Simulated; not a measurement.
# Cs2TaF6 (started from the K2PtCl6 type) (Fm-3m): how robust is the cRPA U?, part 2 of 2

What does U in Cs2TaF6 (started from the K2PtCl6 type) (Fm-3m) depend on besides the window?

Constrained RPA on PBE, plane waves, PAW.

So far. Step 3 (Changed: 4×4×4 mesh): On the Ta t2g shell, screening brings the on-site interaction from 11.8 eV down to U = 5.69 eV. Step 4 (Changed: smooth pair densities): On the Ta t2g shell, screening brings the on-site interaction from 11.8 eV down to U = 5.76 eV.

The structure was built from a prototype and need not be the compound's stable phase.

## Step 6: Changed: LDA

This step: constrained RPA on LDA, plane waves, PAW.

input.yaml

```yaml
crystal:
  lattice:
    - [4.70040353, 4.70040353, 0.0]
    - [4.70040353, 0.0, -4.70040353]
    - [0.0, 4.70040353, -4.70040353]
  atoms:
    - { symbol: Cs, position: [0.25, 0.25, 0.25] }
    - { symbol: Cs, position: [0.75, 0.75, 0.75] }
    - { symbol: Ta, position: [0.0, 0.0, 0.0] }
    - { symbol: F, position: [0.2126611682, 0.2126611682, 0.7873388318] }
    - { symbol: F, position: [0.7873388318, 0.7873388318, 0.2126611682] }
    - { symbol: F, position: [0.2126611682, 0.7873388318, 0.2126611682] }
    - { symbol: F, position: [0.7873388318, 0.2126611682, 0.7873388318] }
    - { symbol: F, position: [0.7873388318, 0.2126611682, 0.2126611682] }
    - { symbol: F, position: [0.2126611682, 0.7873388318, 0.7873388318] }
kpoints:
  mp_grid: { grid: [4, 4, 4] }
hamiltonian:
  xc: lda
scf:
  occupations: { method: gaussian, width: 0.08 }
  n_extra_bands: 19
  max_iter: 150
  lower_state_search: "off"
output:
  crpa:
    kmesh: [2, 2, 2]
    target_bands: [v1, c2]
    projections: [{ species: Ta, l: d, shell: 5, orbitals: [dxz, dyz, dxy] }]
```

On the command line:

```bash
> dft run input.yaml --threads 4 --pin off --max-ram 14745MiB --backend cpu --events-out ev --progress --plain --runs-dir out
```

Numbers of over 12 decimals in the logs are rounded to 6 here.

Output:

```text
[...]
Crystal: 9 atoms, lattice volume = 207.699 Å³
Basis set: ecut = 420 eV, 4015 PW (Γ)
Bands: 56, of which v1, the nominal top of the filled ones, is band 37 counted from 1 (36 counted from 0)
Symmetry: 48 space group operations
[...]
k-points: 8 of 64
[...]
k-point 7: bands = [... 33 lower, -0.2568, -0.2069, -0.2069, 6.6629, 6.6629, 6.7186, 8.7414, 8.9404, ... 15 higher]
[...]
χ-basis size per q: N_G = 725..754
[...]
Site 2, 5D, 3 of 5 d orbitals (Wannier functions 1, 2, 3; wannier90's mr 2, 3, 5):
      screened: U = 5.5678 eV, U' = 4.8670 eV, J = 0.3264 eV
      screened, to within: U = 1.8e-2 eV, U' = 1.8e-2 eV, J = 5.0e-4 eV
      bare: V = 11.6687 eV, V' = 10.7153 eV, J = 0.4470 eV
[...]
[key lines of the parts left out:]
SCF converged after 9 iterations
Free energy (F): -25464.469731 eV
Fermi energy:    6.599173 eV
```

Run time: 24 s. Hardware: 4 threads of Arm Neoverse V2, shared host; peak memory 0.94 GiB; 91 s of CPU time.

Numbers from this step:

| Quantity | Value |
| --- | --- |
| U | 5.568 eV |
| U prime (inter-orbital) | 4.867 eV |
| J | 0.3264 eV |
| bare V | 11.67 eV |
| bare J | 0.4470 eV |
| stated bound on U | 0.01721 eV |
| U over bare V | 0.4772 |
| electrons in the window | 1.000 |
| head of the constrained inverse dielectric matrix | 0.4824 |
| least eigenvalue of the projection's overlap | 0.7576 |
| target functions | 3 |
| bands in the sums | 78 |
| width of the target bands | 0.1147 eV |
| weight of the projected orbitals in the window | 0.7737 |

On the Ta t2g shell, screening brings the on-site interaction from 11.7 eV down to U = 5.57 eV.

## Step 7: Changed: volume -6 %

This step: constrained RPA on PBE, plane waves, PAW.

The cell differs from the one that the last finished run ended in (a 6.647 → 6.512 Å, b 6.647 → 6.512 Å, c 6.647 → 6.512 Å).

Changes to input.yaml since step 6:

```diff
@@ -2,5 +2,5 @@
   lattice:
-    - [4.70040353, 4.70040353, 0.0]
-    - [4.70040353, 0.0, -4.70040353]
-    - [0.0, 4.70040353, -4.70040353]
+    - [4.6044500033, 4.6044500033, 0.0]
+    - [4.6044500033, 0.0, -4.6044500033]
+    - [0.0, 4.6044500033, -4.6044500033]
   atoms:
@@ -18,3 +18,3 @@
 hamiltonian:
-  xc: lda
+  xc: pbe
 scf:
@@ -29 +29,6 @@
     projections: [{ species: Ta, l: d, shell: 5, orbitals: [dxz, dyz, dxy] }]
+  local_orbitals:
+    kmesh: [4, 4, 4]
+    orbitals: [{ species: Ta, l: d, shell: 5, orbitals: [dxz, dyz, dxy] }]
+    window: { bands: [v1, c2] }
+    seedname: lo
```

Output:

```text
[...]
Crystal: 9 atoms, lattice volume = 195.238 Å³
Basis set: ecut = 420 eV, 3839 PW (Γ)
Bands: 56, of which v1, the nominal top of the filled ones, is band 37 counted from 1 (36 counted from 0)
Symmetry: 48 space group operations
[...]
k-points: 8 of 64
[...]
k-point 7: bands = [... 33 lower, 0.5812, 0.6342, 0.6342, 8.0404, 8.0404, 8.1092, 9.9960, 10.3064, ... 15 higher]
[...]
χ-basis size per q: N_G = 692..725
[...]
Site 2, 5D, 3 of 5 d orbitals (Wannier functions 1, 2, 3; wannier90's mr 2, 3, 5):
      screened: U = 5.6030 eV, U' = 4.9034 eV, J = 0.3319 eV
      screened, to within: U = 2.5e-2 eV, U' = 2.5e-2 eV, J = 5.6e-4 eV
      bare: V = 11.7151 eV, V' = 10.7648 eV, J = 0.4497 eV
[...]
[key lines of the parts left out:]
SCF converged after 8 iterations
Free energy (F): -26133.865306 eV
Fermi energy:    7.974427 eV
```

Elapsed: 21 s, on 4 threads; peak memory 0.94 GiB; 76 s of CPU time.

Numbers from this step:

| Quantity | Value |
| --- | --- |
| U | 5.603 eV |
| U prime (inter-orbital) | 4.903 eV |
| J | 0.3319 eV |
| bare V | 11.72 eV |
| bare J | 0.4497 eV |
| stated bound on U | 0.02405 eV |
| U over bare V | 0.4783 |
| electrons in the window | 1.000 |
| head of the constrained inverse dielectric matrix | 0.4799 |
| least eigenvalue of the projection's overlap | 0.7481 |
| target functions | 3 |
| bands in the sums | 78 |
| r.m.s. miss of the model bands | 7.62e-5 eV |
| width of the target bands | 0.1377 eV |
| weight of the projected orbitals in the window | 0.7681 |

On the Ta t2g shell, screening brings the on-site interaction from 11.7 eV down to U = 5.60 eV.

## Step 8: Side by side

Times are wall times on 4 threads of Arm Neoverse V2, shared host, good to a factor of about two.

```csv
run,bare V (eV),U (eV),J (eV),bound on U (eV),width (eV),time
target window,11.81,5.730,0.338,0.0180,0.11,22 s
4×4×4 mesh,11.75,5.694,0.339,0.0061,0.11,5.3 min
smooth pair densities,11.81,5.760,0.349,0.0014,0.11,23 s
LDA,11.67,5.568,0.326,0.0172,0.11,24 s
volume -6 %,11.72,5.603,0.332,0.0240,0.14,21 s
```

## Step 9: Results

```yaml
target_window: U 5.73 eV, J 0.34 eV
4x4x4_mesh: U 5.69 eV, J 0.34 eV
smooth_pair_densities: U 5.76 eV, J 0.35 eV
lda: U 5.57 eV, J 0.33 eV
volume_minus_6: U 5.60 eV, J 0.33 eV
```

**Reading.** 4×4×4 mesh moves U by −0.04 eV at 14 times the time. Smooth pair densities moves U by +0.03 eV. LDA moves U by −0.16 eV. Volume -6 % moves U by −0.13 eV. The printed bound covers the solver alone, not the mesh. The parent state is non-magnetic and the interaction static (zero frequency); U depends on the window and the orbitals, so it belongs to this model alone. Spin-orbit coupling, which is strong for atoms this heavy, is left out. Coarse meshes can leave U off its limit, most where the target bands are metallic.

[Paths, hosts, dates, memory and timing lines, banners, echoed tables and standing remarks are left out of the program output.]

[Logs are printed without paths, hosts, clocks, repeated set-up lines and the standing remarks that a program may print on its own settings, such as how far it seeks lower states.]

[Runs of the session that timed out or met a known fault of the program may be left out.]

[Hosts, paths, dates, database ids (printed as entryN), source tags and the programs' standing remarks are cut or masked in the printed files.]
